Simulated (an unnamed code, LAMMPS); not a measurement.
# Site preference of a vacancy of S in amorphous Cd12Hg24S36 (72 atoms), part 2 of 3

At which site of amorphous Cd12Hg24S36 (72 atoms) does a vacancy of S cost least, and what about the site decides it?

unnamed code; Kohn-Sham DFT, PBE, PAW (set soft_1, large core), plane waves.

The cell: 12 Cd, 24 Hg and 36 S. The quench rate of 100 K/ps is many orders above laboratory rates. The network of bonds at the start is that of the classical potential that made the cell. The Brillouin zone is sampled at Γ only, in a cell whose shortest periodic width is 12 Å. The levels lack spin–orbit coupling.

So far. Step 2 (Single point at the start): The r.m.s. force at the start is 0.43 eV/Å. Step 3 (Relaxation): The relaxation converged after 36 steps, 17.3 eV below its start, with a largest force component of 0.046 eV/Å.

### 4. Single point at the relaxed geometry

The electronic structure is read at the final geometry, in a run of its own.

input.yaml

```yaml
crystal:
  lattice:
    - [12.3485, 0.0, 0.0]
    - [0.0, 12.3485, 0.0]
    - [0.0, 0.0, 12.3485]
  atoms:
    - { symbol: Cd, position: [0.95732, 0.96127, 0.12246] }
    - { symbol: Cd, position: [0.67389, 0.10389, 0.73016] }
    - { symbol: Cd, position: [0.20894, 0.37078, 0.72887] }
    - { symbol: Cd, position: [0.72037, 0.84504, 0.87493] }
    - { symbol: Cd, position: [0.19354, 0.06291, 0.91061] }
    - { symbol: Cd, position: [0.27729, 0.74642, 0.52744] }
    [... 60 atom lines left out ...]
    - { symbol: S, position: [0.24862, 0.58018, 0.74156] }
    - { symbol: S, position: [0.80213, 0.20095, 0.43738] }
    - { symbol: S, position: [0.01161, 0.16108, 0.18141] }
    - { symbol: S, position: [0.47639, 0.44136, 0.019] }
    - { symbol: S, position: [0.47362, 0.67312, 0.54186] }
    - { symbol: S, position: [0.75296, 0.30956, 0.0771] }
kpoints:
  mp_grid: { grid: [1, 1, 1] }
hamiltonian:
  xc: pbe
  pseudopotentials: { kind: paw, core: large, paw: { folder: soft_1 } }
scf:
  occupations: { method: fermi_dirac, width: 0.05 }
output:
  forces: true
  stress: true
  populations: intrinsic
  dos:
    method: { smearing: { sigma: 0.15 } }
    de: 0.1
    projected: { site_lists: { Cd: [Cd], Hg: [Hg], S: [S] } }
  eigenvalues: true
  write_density: true
  write_potential: true
  volumetric_format: npy
```

Run with:

```sh
dft run input.yaml --threads 4 --pin off --max-ram 8192MiB --backend cpu --events-out ev --progress --plain --runs-dir out
```

Numbers of over 12 decimals in the logs are rounded to 6 here.

What it wrote:

```text
[...]
Crystal: 72 atoms, lattice volume = 1882.967 Å³
Basis set: ecut = 420 eV, 36785 PW (Γ), exchange–correlation on 180×180×180 points (8 copies of the dense FFT grid, shifted against one another)
Bands: 447, of which v1, the nominal top of the filled ones, is band 372 counted from 1 (371 counted from 0)
Symmetry: 1 space group operations
[...]
k-points: 1
[...]
SCF iter   1: F=—  HF=-395816.379937 eV  |F-HF|=—  |Δ(HF+E_count)|=         —  Δρ=3.71e-2  dr2=6.75e1  ethr=3.10e-3  ⟨swp⟩=6.0  Hψ=1860  notcnv=0  defer=27
[...]
SCF iter  12: F=-395799.207213 eV  HF=-395799.207213 eV  |F-HF|=1.47e-8  |Δ(HF+E_count)|=   2.24e-7  Δρ=9.09e-7  dr2=3.68e-8  ethr=1.34e-11  ⟨swp⟩=20.0  Hψ=4159  notcnv=0
SCF 1 converged in 12 iterations: F = -395799.207213 eV  dr2 = 3.68e-8
[...]
SCF converged after 12 iterations
Free energy (F): -395799.207213 eV
[...]
Internal energy: -395799.206843 eV  (E = F + TS)
E sigma→0 (E₀):  -395799.207028 eV
Entropy (-TS):   -0.000370 eV (-0.005 meV/atom)
Fermi energy:    6.911056 eV
[...]
--- Forces (eV/Å), atoms counted from 1 ---
  atom   1  Cd     0.00293801    -0.01034673     0.00399340
  atom   2  Cd     0.00458933     0.00851352    -0.00262857
  atom   3  Cd     0.00883715     0.00518518     0.01409587
  atom   4  Cd    -0.02461980    -0.00500831     0.00614503
  atom   5  Cd     0.00208011    -0.00600238     0.00986514
  atom   6  Cd    -0.01196998    -0.01643109    -0.03001373
  atom   7  Cd     0.00455970    -0.00602186    -0.00170662
  atom   8  Cd    -0.04631048    -0.02753812    -0.02740209
  atom   9  Cd    -0.00106222     0.00559457     0.00294507
  atom  10  Cd     0.01926583     0.00370779    -0.02374019
  atom  11  Cd    -0.00263348    -0.00167400     0.02862548
  atom  12  Cd     0.02032206    -0.01266484    -0.00352035
  atom  13  Hg    -0.04305389    -0.02844715     0.00583353
  atom  14  Hg    -0.01053495     0.00085073     0.00851204
[...]
atom  71  S     -0.00811856     0.00508508     0.01267088
  atom  72  S      0.01638918     0.03446396     0.01653483
  max |Σ_I F_I| component: 1.49e-5 eV/Å
--- Stress (GPa, compression-positive) ---
        1.656784      -0.165365       0.066935
       -0.165365       1.522313      -0.115001
        0.066935      -0.115001       1.613777
  P = ⅓ Tr σ = 1.5976 GPa (15.976 kbar)
--- Band table (eV) ---
[...]
--- intrinsic populations: 72 sites ---
  site symbol       q [e]
     0     Cd     18.7817
     1     Cd     18.8050
     2     Cd     18.8077
[...]
71      S      6.9817
  spilling = 0.000000 (of n_electrons = 744.000000)
```

Elapsed: 44 s, on 4 threads of Arm Neoverse V2, shared host; peak memory 2.6 GiB.

Numbers from this run:

| Quantity | Value |
| --- | --- |
| free energy | -395799.2072 eV |
| free energy per atom | -5497.2112 eV/atom |
| SCF cycles | 12 |
| pressure | 1.598 GPa |
| r.m.s. force component | 0.01511 eV/Å |
| longest force | 0.06045 eV/Å |
| Fermi energy | 6.911 eV |
| gap (highest filled to lowest empty level) | 0.8594 eV |

### 5. Vacancy of S, site S65

The site has 2 bonded neighbours (Hg2) at 2.46 Å on average, by cutoffs that count no bonds between two metal atoms or like ions. The change is made in the relaxed cell and the atoms are relaxed again.

input.yaml, the sections that differ from step 4:

```yaml
crystal:
  lattice:
    - [12.3485, 0.0, 0.0]
    - [0.0, 12.3485, 0.0]
    - [0.0, 0.0, 12.3485]
  atoms:
    [... atom lines 1 to 61 left out ...]
    - { symbol: S, position: [0.24901, 0.99197, 0.70837] }
    - { symbol: S, position: [0.79358, 0.73403, 0.54808] }
    - { symbol: S, position: [0.66302, 0.60687, 0.15817] }
    - { symbol: S, position: [0.25736, 0.70192, 0.0757] }
    - { symbol: S, position: [0.24862, 0.58018, 0.74156] }
    - { symbol: S, position: [0.80213, 0.20095, 0.43738] }
    - { symbol: S, position: [0.01161, 0.16108, 0.18141] }
    [... atom lines 69 to 71 left out ...]
output:
  forces: true
  eigenvalues: true
relax:
  f_tol: 0.05
  max_steps: 90
# kpoints, hamiltonian, scf: as in step 4
```

What it wrote:

```text
Engine: dft, aarch64-unknown-linux-gnu
Pseudopotentials: kind: paw
Pseudopotential: Cd, paw, valence charge 20, recommended cutoff 420 eV (normal), soft_1/Cd.paw
Pseudopotential: Hg, paw, valence charge 12, recommended cutoff 420 eV (normal), soft_1/Hg.paw#standard-large-core
Pseudopotential: S, paw, valence charge 6, recommended cutoff 420 eV (normal), soft_1/S.paw
[... 5 lines on functional and potentials left out ...]
Crystal: 71 atoms, lattice volume = 1882.967 Å³
Basis set: ecut = 420 eV, 36785 PW (Γ), exchange–correlation on 180×180×180 points (8 copies of the dense FFT grid, shifted against one another)
Bands: 443, of which v1, the nominal top of the filled ones, is band 369 counted from 1 (368 counted from 0)
Symmetry: 1 space group operations
Space group: P1 (ITA 1), of the structure as read, at distance tolerance 1.2e-4 Å
k-points: 1
[... 7 lines on functional and potentials left out ...]
Initial density: superposition of atomic densities (chi_scale 0.1, normalization cell, long waves kept (reshape's long-wave potential 0.49 eV rms))
Initial wavefunctions: pseudopotential atomic-orbital guess
Functional: x = pbe(κ = 0.804, μ = 0.219515), c = pbe(β = 0.066725)
SCF iter   1: F=—  HF=-394912.633278 eV  |F-HF|=—  |Δ(HF+E_count)|=         —  Δρ=3.65e-2  dr2=6.59e1  ethr=3.10e-3  ⟨swp⟩=6.0  Hψ=1840  notcnv=0  defer=26
preconditioner: auto → Resta (q_TF=auto, 2.334 Å⁻¹)  ε∞=5.9  [insulator: Δε(μ)=0.425 eV  Ē_g=9.760 eV  σ=0.050 eV  W_gap=0.97  n_scr=436 (ndim 8)  ℏωp=21.7 eV  f_vac=0.071  D(μ)=1.11/eV (n_scr^D=0)  ε∞_Penn≈5.9]
SCF iter   2: F=—  HF=-394898.512571 eV  |F-HF|=—  |Δ(HF+E_count)|=    1.41e1  Δρ=1.63e-2  dr2=1.03e1  ethr=3.10e-3  ⟨swp⟩=3.0  Hψ=837  notcnv=0  defer=53
SCF iter   3: F=—  HF=-394896.249281 eV  |F-HF|=—  |Δ(HF+E_count)|=    2.26e0  Δρ=5.82e-3  dr2=1.17e0  ethr=1.40e-3  ⟨swp⟩=3.0  Hψ=540  notcnv=0  defer=54
SCF iter   4: F=—  HF=-394896.035703 eV  |F-HF|=—  |Δ(HF+E_count)|=   2.14e-1  Δρ=1.72e-3  dr2=9.42e-2  ethr=1.59e-4  ⟨swp⟩=5.0  Hψ=748  notcnv=0  defer=54
SCF iter   5: F=—  HF=-394896.039274 eV  |F-HF|=—  |Δ(HF+E_count)|=   3.57e-3  Δρ=7.19e-4  dr2=2.09e-2  ethr=1.28e-5  ⟨swp⟩=2.0  Hψ=796  notcnv=0  defer=54
SCF iter   6: F=—  HF=-394896.046070 eV  |F-HF|=—  |Δ(HF+E_count)|=   6.80e-3  Δρ=2.67e-4  dr2=3.26e-3  ethr=2.83e-6  ⟨swp⟩=2.0  Hψ=703  notcnv=0  defer=54
SCF iter   7: F=—  HF=-394896.047578 eV  |F-HF|=—  |Δ(HF+E_count)|=   1.51e-3  Δρ=1.39e-4  dr2=9.34e-4  ethr=4.42e-7  ⟨swp⟩=2.0  Hψ=710  notcnv=0  defer=54
SCF iter   8: F=—  HF=-394896.047836 eV  |F-HF|=—  |Δ(HF+E_count)|=   2.57e-4  Δρ=4.56e-5  dr2=9.98e-5  ethr=1.27e-7  ⟨swp⟩=2.0  Hψ=710  notcnv=0  defer=54
SCF iter   9: F=-394896.047915 eV  HF=-394896.047909 eV  |F-HF|=5.67e-6  |Δ(HF+E_count)|=   7.36e-5  Δρ=2.18e-5  dr2=2.32e-5  ethr=8.47e-9  ⟨swp⟩=14.0  Hψ=2606  notcnv=0
[...]
relax step  20: F+E_penalty+E_count = -394897.80090109 eV  Δ(F+E_penalty+E_count) = -2.001e-2 eV  max|allowed force component| = 9.596e-2 eV/Å  Δτ_max = 0.1052 Å  (8 SCF iters, accepted)
relax step  25: F+E_penalty+E_count = -394898.07405157 eV  Δ(F+E_penalty+E_count) = -8.079e-2 eV  max|allowed force component| = 1.389e-1 eV/Å  Δτ_max = 0.2000 Å  (6 SCF iters, dr2 threshold 3.16e-5 eV, accepted)
relax step  30: F+E_penalty+E_count = -394898.15925626 eV  Δ(F+E_penalty+E_count) = -5.244e-3 eV  max|allowed force component| = 5.409e-2 eV/Å  Δτ_max = 0.0781 Å  (8 SCF iters, accepted)
relax step  35: F+E_penalty+E_count = -394898.31839483 eV  Δ(F+E_penalty+E_count) = -6.013e-2 eV  max|allowed force component| = 1.201e-1 eV/Å  Δτ_max = 0.1926 Å  (6 SCF iters, dr2 threshold 1.25e-5 eV, accepted)
relax step  37: F+E_penalty+E_count = -394898.40216978 eV  Δ(F+E_penalty+E_count) = -3.628e-2 eV  max|allowed force component| = 7.341e-2 eV/Å  Δτ_max = 0.1981 Å  (6 SCF iters, dr2 threshold 1.81e-5 eV, accepted)
[...]
Step cancelled. What follows is not a result of the run: it is the report of the last solve that finished, which converged after 6 SCF iterations.
Free energy (F): -394898.402170 eV
Harris-Foulkes:  -394898.402169 eV  (|F-HF|=3.40e-7)
Internal energy: -394898.401958 eV  (E = F + TS)
E sigma→0 (E₀):  -394898.402064 eV
Entropy (-TS):   -0.000212 eV (-0.003 meV/atom)
Fermi energy:    6.749646 eV
--- Per-component energies (eV) ---
  E_band       = -6196.745420
  E_kinetic    = 17290.252642
  E_local      = -77590.421024  (includes V_loc(G=0)·N_el)
  E_nonlocal   = 4452.725943
  E_hartree    = 34576.385838
  E_xc         = -11639.474937
  E_vxc        = -8773.517941  (∫ρ·V_xc dr)
  E_paw        = -307099.192004  (= ΣΔE_a)
  E_vpaw       = -10728.640318  (= ΣTr[D̂ρ^β])
  E_aug_tail   = 0.001430  (compensation charges beyond the density's cutoff)
  E_ewald      = -54888.679846
  E_smearing   = -0.000212  (= −TS)
  E_closure    = -0.000000  (closes the sum)
  Σ components = -394898.402170   (vs F -394898.402170, Δ=0.00e0)
--- Forces (eV/Å), atoms counted from 1 ---
  atom   1  Cd    -0.00923654    -0.01657508     0.00142914
  atom   2  Cd    -0.01288739    -0.01555888    -0.00938576
  atom   3  Cd    -0.02526958     0.00334597    -0.02752866
  atom   4  Cd    -0.02533645     0.03809996     0.01150042
  atom   5  Cd    -0.04171057     0.00408367    -0.04502234
  atom   6  Cd     0.01038055     0.04696847    -0.02014444
  atom   7  Cd    -0.02353436     0.00124841     0.00410217
  atom   8  Cd    -0.00674157    -0.00915077    -0.00790479
[...]
atom  13  Hg    -0.01362604    -0.02315787     0.03272004
  atom  14  Hg     0.01905768    -0.00837945    -0.03312884
[...]
atom  70  S      0.00666432     0.01832068     0.00239205
  atom  71  S     -0.00696106     0.03034471     0.01318249
  max |Σ_I F_I| component: 3.26e-4 eV/Å
--- Band table (eV) ---
  k-point 0: bands = ["-95.7797", "-95.7452", "-95.6892", "-95.6603", [... 427 levels ...], "11.4855", "11.5099", "11.5558", "11.6552", "11.7206", "11.7317", "11.8079", "11.8403", "11.8858", "11.9409", "11.9839", "12.0326"]
End of that report.
Error: SIGTERM received: cancelled by the caller after 1 completed SCF iterations
```

Elapsed: 16 min, on 4 threads; peak memory 2.6 GiB.

The relaxation was stopped at its limit after 37 steps, 2.35 eV below its start, with a largest force component of 0.073 eV/Å.

The surroundings of the place of the removed atom, after relaxation: 13 atoms, nearest first, with positions taken from that point. Atoms keep their numbers of the cell before the removal, where the removed atom was number 65.

| atom | x | y | z | distance (Å) | bonds |
| --- | --- | --- | --- | --- | --- |
| Hg36 | 1.29 | 0.34 | 1.11 | 1.73 | 0 |
| Hg35 | -1.89 | -0.54 | 0.75 | 2.10 | 0 |
| Hg14 | -0.76 | 2.18 | -0.29 | 2.33 | 1 |
| S45 | -0.24 | -2.28 | -1.95 | 3.01 | 2 |
| Hg25 | -0.24 | -3.24 | 0.26 | 3.25 | 2 |
| Cd7 | -2.17 | 1.08 | -2.42 | 3.43 | 3 |
| S68 | 2.95 | -2.70 | 0.23 | 4.01 | 2 |
| Hg17 | 3.24 | -1.55 | -1.85 | 4.04 | 2 |
| S71 | -0.78 | 3.33 | 2.21 | 4.07 | 4 |
| S59 | -1.25 | -1.04 | 3.88 | 4.21 | 4 |
| S64 | 1.40 | 2.60 | -3.03 | 4.23 | 3 |
| S39 | -3.71 | -0.93 | -1.97 | 4.30 | 3 |
| Cd9 | -0.88 | 1.51 | 4.05 | 4.41 | 4 |

The column of bonds counts only the pairs S-S within 2.37 Å, S-Hg within 2.77 Å, S-Cd within 3.18 Å; other neighbours, such as metal atoms beside each other in a compound, aren't counted, and periodic images can show an atom twice.

The largest move is 2.20 Å, by Hg28.

### 6. Vacancy of S, site S69

The site has 4 bonded neighbours (Cd2Hg2) at 2.64 Å on average. 

input.yaml, the sections that differ from step 5:

```yaml
crystal:
  lattice:
    - [12.3485, 0.0, 0.0]
    - [0.0, 12.3485, 0.0]
    - [0.0, 0.0, 12.3485]
  atoms:
    [... atom lines 1 to 65 left out ...]
    - { symbol: S, position: [0.25736, 0.70192, 0.0757] }
    - { symbol: S, position: [0.24862, 0.58018, 0.74156] }
    - { symbol: S, position: [0.80213, 0.20095, 0.43738] }
    - { symbol: S, position: [0.47639, 0.44136, 0.019] }
    - { symbol: S, position: [0.47362, 0.67312, 0.54186] }
    - { symbol: S, position: [0.75296, 0.30956, 0.0771] }
# kpoints, hamiltonian, scf, output, relax: as in step 5
```

What it wrote:

```text
[...]
Crystal: 71 atoms, lattice volume = 1882.967 Å³
Basis set: ecut = 420 eV, 36785 PW (Γ), exchange–correlation on 180×180×180 points (8 copies of the dense FFT grid, shifted against one another)
Bands: 443, of which v1, the nominal top of the filled ones, is band 369 counted from 1 (368 counted from 0)
Symmetry: 1 space group operations
[...]
k-points: 1
[...]
SCF iter   1: F=—  HF=-394911.523161 eV  |F-HF|=—  |Δ(HF+E_count)|=         —  Δρ=3.67e-2  dr2=6.70e1  ethr=3.10e-3  ⟨swp⟩=6.0  Hψ=1838  notcnv=0  defer=28
[...]
SCF iter   8: F=—  HF=-394895.087459 eV  |F-HF|=—  |Δ(HF+E_count)|=   3.54e-4  Δρ=4.24e-5  dr2=7.79e-5  ethr=9.72e-8  ⟨swp⟩=2.0  Hψ=744  notcnv=0  defer=54
SCF iter   9: F=-394895.087548 eV  HF=-394895.087541 eV  |F-HF|=7.15e-6  |Δ(HF+E_count)|=   8.17e-5  Δρ=1.87e-5  dr2=1.67e-5  ethr=8.47e-9  ⟨swp⟩=14.0  Hψ=2653  notcnv=0
SCF 1 converged in 9 iterations: F = -394895.087548 eV  dr2 = 1.67e-5
[...]
relax step   1: F+E_penalty+E_count = -394895.08754768 eV  Δ(F+E_penalty+E_count) = +0.000e0 eV  max|allowed force component| = 1.624e0 eV/Å  Δτ_max = 0.0000 Å  (9 SCF iters, dr2 threshold 6.25e-5 eV, accepted)
[...]
relax step   2: F+E_penalty+E_count = -394895.52096378 eV  Δ(F+E_penalty+E_count) = -4.334e-1 eV  max|allowed force component| = 9.285e-1 eV/Å  Δτ_max = 0.1983 Å  (5 SCF iters, dr2 threshold 1.00e-4 eV, accepted)
[...]
relax step   3: F+E_penalty+E_count = -394895.81864219 eV  Δ(F+E_penalty+E_count) = -2.977e-1 eV  max|allowed force component| = 5.932e-1 eV/Å  Δτ_max = 0.1945 Å  (5 SCF iters, dr2 threshold 5.39e-5 eV, accepted)
relax step   4: F+E_penalty+E_count = -394896.06189357 eV  Δ(F+E_penalty+E_count) = -2.433e-1 eV  max|allowed force component| = 4.316e-1 eV/Å  Δτ_max = 0.2000 Å  (5 SCF iters, dr2 threshold 1.00e-4 eV, accepted)
relax step   5: F+E_penalty+E_count = -394896.26271679 eV  Δ(F+E_penalty+E_count) = -2.008e-1 eV  max|allowed force component| = 2.464e-1 eV/Å  Δτ_max = 0.1946 Å  (5 SCF iters, dr2 threshold 7.60e-5 eV, accepted)
relax step   6: F+E_penalty+E_count = -394896.40238469 eV  Δ(F+E_penalty+E_count) = -1.397e-1 eV  max|allowed force component| = 1.348e-1 eV/Å  Δτ_max = 0.1935 Å  (6 SCF iters, dr2 threshold 1.98e-5 eV, accepted)
relax step   7: F+E_penalty+E_count = -394896.51829613 eV  Δ(F+E_penalty+E_count) = -1.159e-1 eV  max|allowed force component| = 1.169e-1 eV/Å  Δτ_max = 0.2000 Å  (7 SCF iters, dr2 threshold 5.44e-6 eV, accepted)
relax step   8: F+E_penalty+E_count = -394896.61480456 eV  Δ(F+E_penalty+E_count) = -9.651e-2 eV  max|allowed force component| = 1.209e-1 eV/Å  Δτ_max = 0.1950 Å  (7 SCF iters, dr2 threshold 4.09e-6 eV, accepted)
relax step   9: F+E_penalty+E_count = -394896.70350594 eV  Δ(F+E_penalty+E_count) = -8.870e-2 eV  max|allowed force component| = 1.103e-1 eV/Å  Δτ_max = 0.1951 Å  (6 SCF iters, dr2 threshold 1.10e-5 eV, accepted)
relax step  10: F+E_penalty+E_count = -394896.77268835 eV  Δ(F+E_penalty+E_count) = -6.918e-2 eV  max|allowed force component| = 1.360e-1 eV/Å  Δτ_max = 0.1951 Å  (6 SCF iters, dr2 threshold 1.01e-5 eV, accepted)
relax step  11: F+E_penalty+E_count = -394896.81686215 eV  Δ(F+E_penalty+E_count) = -4.417e-2 eV  max|allowed force component| = 2.891e-1 eV/Å  Δτ_max = 0.1950 Å  (7 SCF iters, dr2 threshold 1.54e-5 eV, accepted)
relax step  12: F+E_penalty+E_count = -394896.86413386 eV  Δ(F+E_penalty+E_count) = -4.727e-2 eV  max|allowed force component| = 2.032e-1 eV/Å  Δτ_max = 0.1243 Å  (5 SCF iters, dr2 threshold 8.36e-5 eV, accepted)
relax step  13: F+E_penalty+E_count = -394896.90580804 eV  Δ(F+E_penalty+E_count) = -4.167e-2 eV  max|allowed force component| = 1.140e-1 eV/Å  Δτ_max = 0.1146 Å  (6 SCF iters, dr2 threshold 2.04e-5 eV, accepted)
relax step  14: F+E_penalty+E_count = -394896.93140675 eV  Δ(F+E_penalty+E_count) = -2.560e-2 eV  max|allowed force component| = 1.664e-1 eV/Å  Δτ_max = 0.1048 Å  (7 SCF iters, dr2 threshold 4.09e-6 eV, accepted)
relax step  15: F+E_penalty+E_count = -394896.94615805 eV  Δ(F+E_penalty+E_count) = -1.475e-2 eV  max|allowed force component| = 1.499e-1 eV/Å  Δτ_max = 0.2000 Å  (7 SCF iters, dr2 threshold 8.72e-6 eV, accepted)
relax step  16: F+E_penalty+E_count = -394896.97069873 eV  Δ(F+E_penalty+E_count) = -2.454e-2 eV  max|allowed force component| = 5.527e-2 eV/Å  Δτ_max = 0.0442 Å  (5 SCF iters, dr2 threshold 1.82e-5 eV, accepted)
relax step  17: F+E_penalty+E_count = -394896.96271497 eV  Δ(F+E_penalty+E_count) = +7.984e-3 eV  max|allowed force component| = 1.357e-1 eV/Å  Δτ_max = 0.2000 Å  (9 SCF iters, rejected (line search))
relax step  18: F+E_penalty+E_count = -394896.98681196 eV  Δ(F+E_penalty+E_count) = -1.611e-2 eV  max|allowed force component| = 3.169e-2 eV/Å  Δτ_max = 0.0971 Å  (8 SCF iters, accepted)
relax step  19: F+E_penalty+E_count = -394896.99170692 eV  Δ(F+E_penalty+E_count) = -4.895e-3 eV  max|allowed force component| = 5.067e-2 eV/Å  Δτ_max = 0.0975 Å  (8 SCF iters, accepted)
[...]
relax step  20: F+E_penalty+E_count = -394896.99514340 eV  Δ(F+E_penalty+E_count) = -3.436e-3 eV  max|allowed force component| = 3.862e-2 eV/Å  Δτ_max = 0.0284 Å  (7 SCF iters, accepted)
SCF converged after 7 iterations
Free energy (F): -394896.995143 eV
[...]
Internal energy: -394896.995084 eV  (E = F + TS)
E sigma→0 (E₀):  -394896.995114 eV
Entropy (-TS):   -0.000059 eV (-0.001 meV/atom)
Fermi energy:    6.862522 eV
[...]
Σ components = -394896.995143   (vs F -394896.995143, Δ=0.00e0)
--- Forces (eV/Å), atoms counted from 1 ---
  atom   1  Cd     0.00791206    -0.02206241     0.01375878
  atom   2  Cd    -0.00555558     0.01265399     0.00111687
  atom   3  Cd     0.01380952    -0.01194567    -0.00161273
  atom   4  Cd    -0.00780757     0.00783676     0.00107843
[...]
atom  71  S     -0.00026003    -0.00168555    -0.00734529
  max |Σ_I F_I| component: 6.72e-5 eV/Å
--- Band table (eV) ---
[...]
--- Relaxed structure (20 steps of the walk, 19 accepted, 0 SCFs on fresh bases) ---
  F+E_penalty+E_count = -394896.99514340 eV   max|allowed force component| = 3.862e-2 eV/Å
  atoms:
    - { symbol: Cd, position: [0.909208, 0.863903, 0.063600] }
    - { symbol: Cd, position: [0.669312, 0.104336, 0.731652] }
    - { symbol: Cd, position: [0.231231, 0.372253, 0.729359] }
    - { symbol: Cd, position: [0.686542, 0.833244, 0.853444] }
[...]
- { symbol: S, position: [0.774878, 0.269127, 0.096207] }
```

Run time: 8.7 min. Hardware: 4 threads; peak memory 2.6 GiB; 34 min of CPU time.

The relaxation converged after 20 steps, 1.91 eV below its start, with a largest force component of 0.039 eV/Å.

(Part 2 of 3 ends here.)

[Logs are printed without paths, hosts, clocks, repeated set-up lines and the standing remarks that a program may print on its own settings, such as how far it seeks lower states.]

[Hosts, paths, dates, database ids (printed as entryN), source tags and the programs' standing remarks are cut or masked in the printed files.]
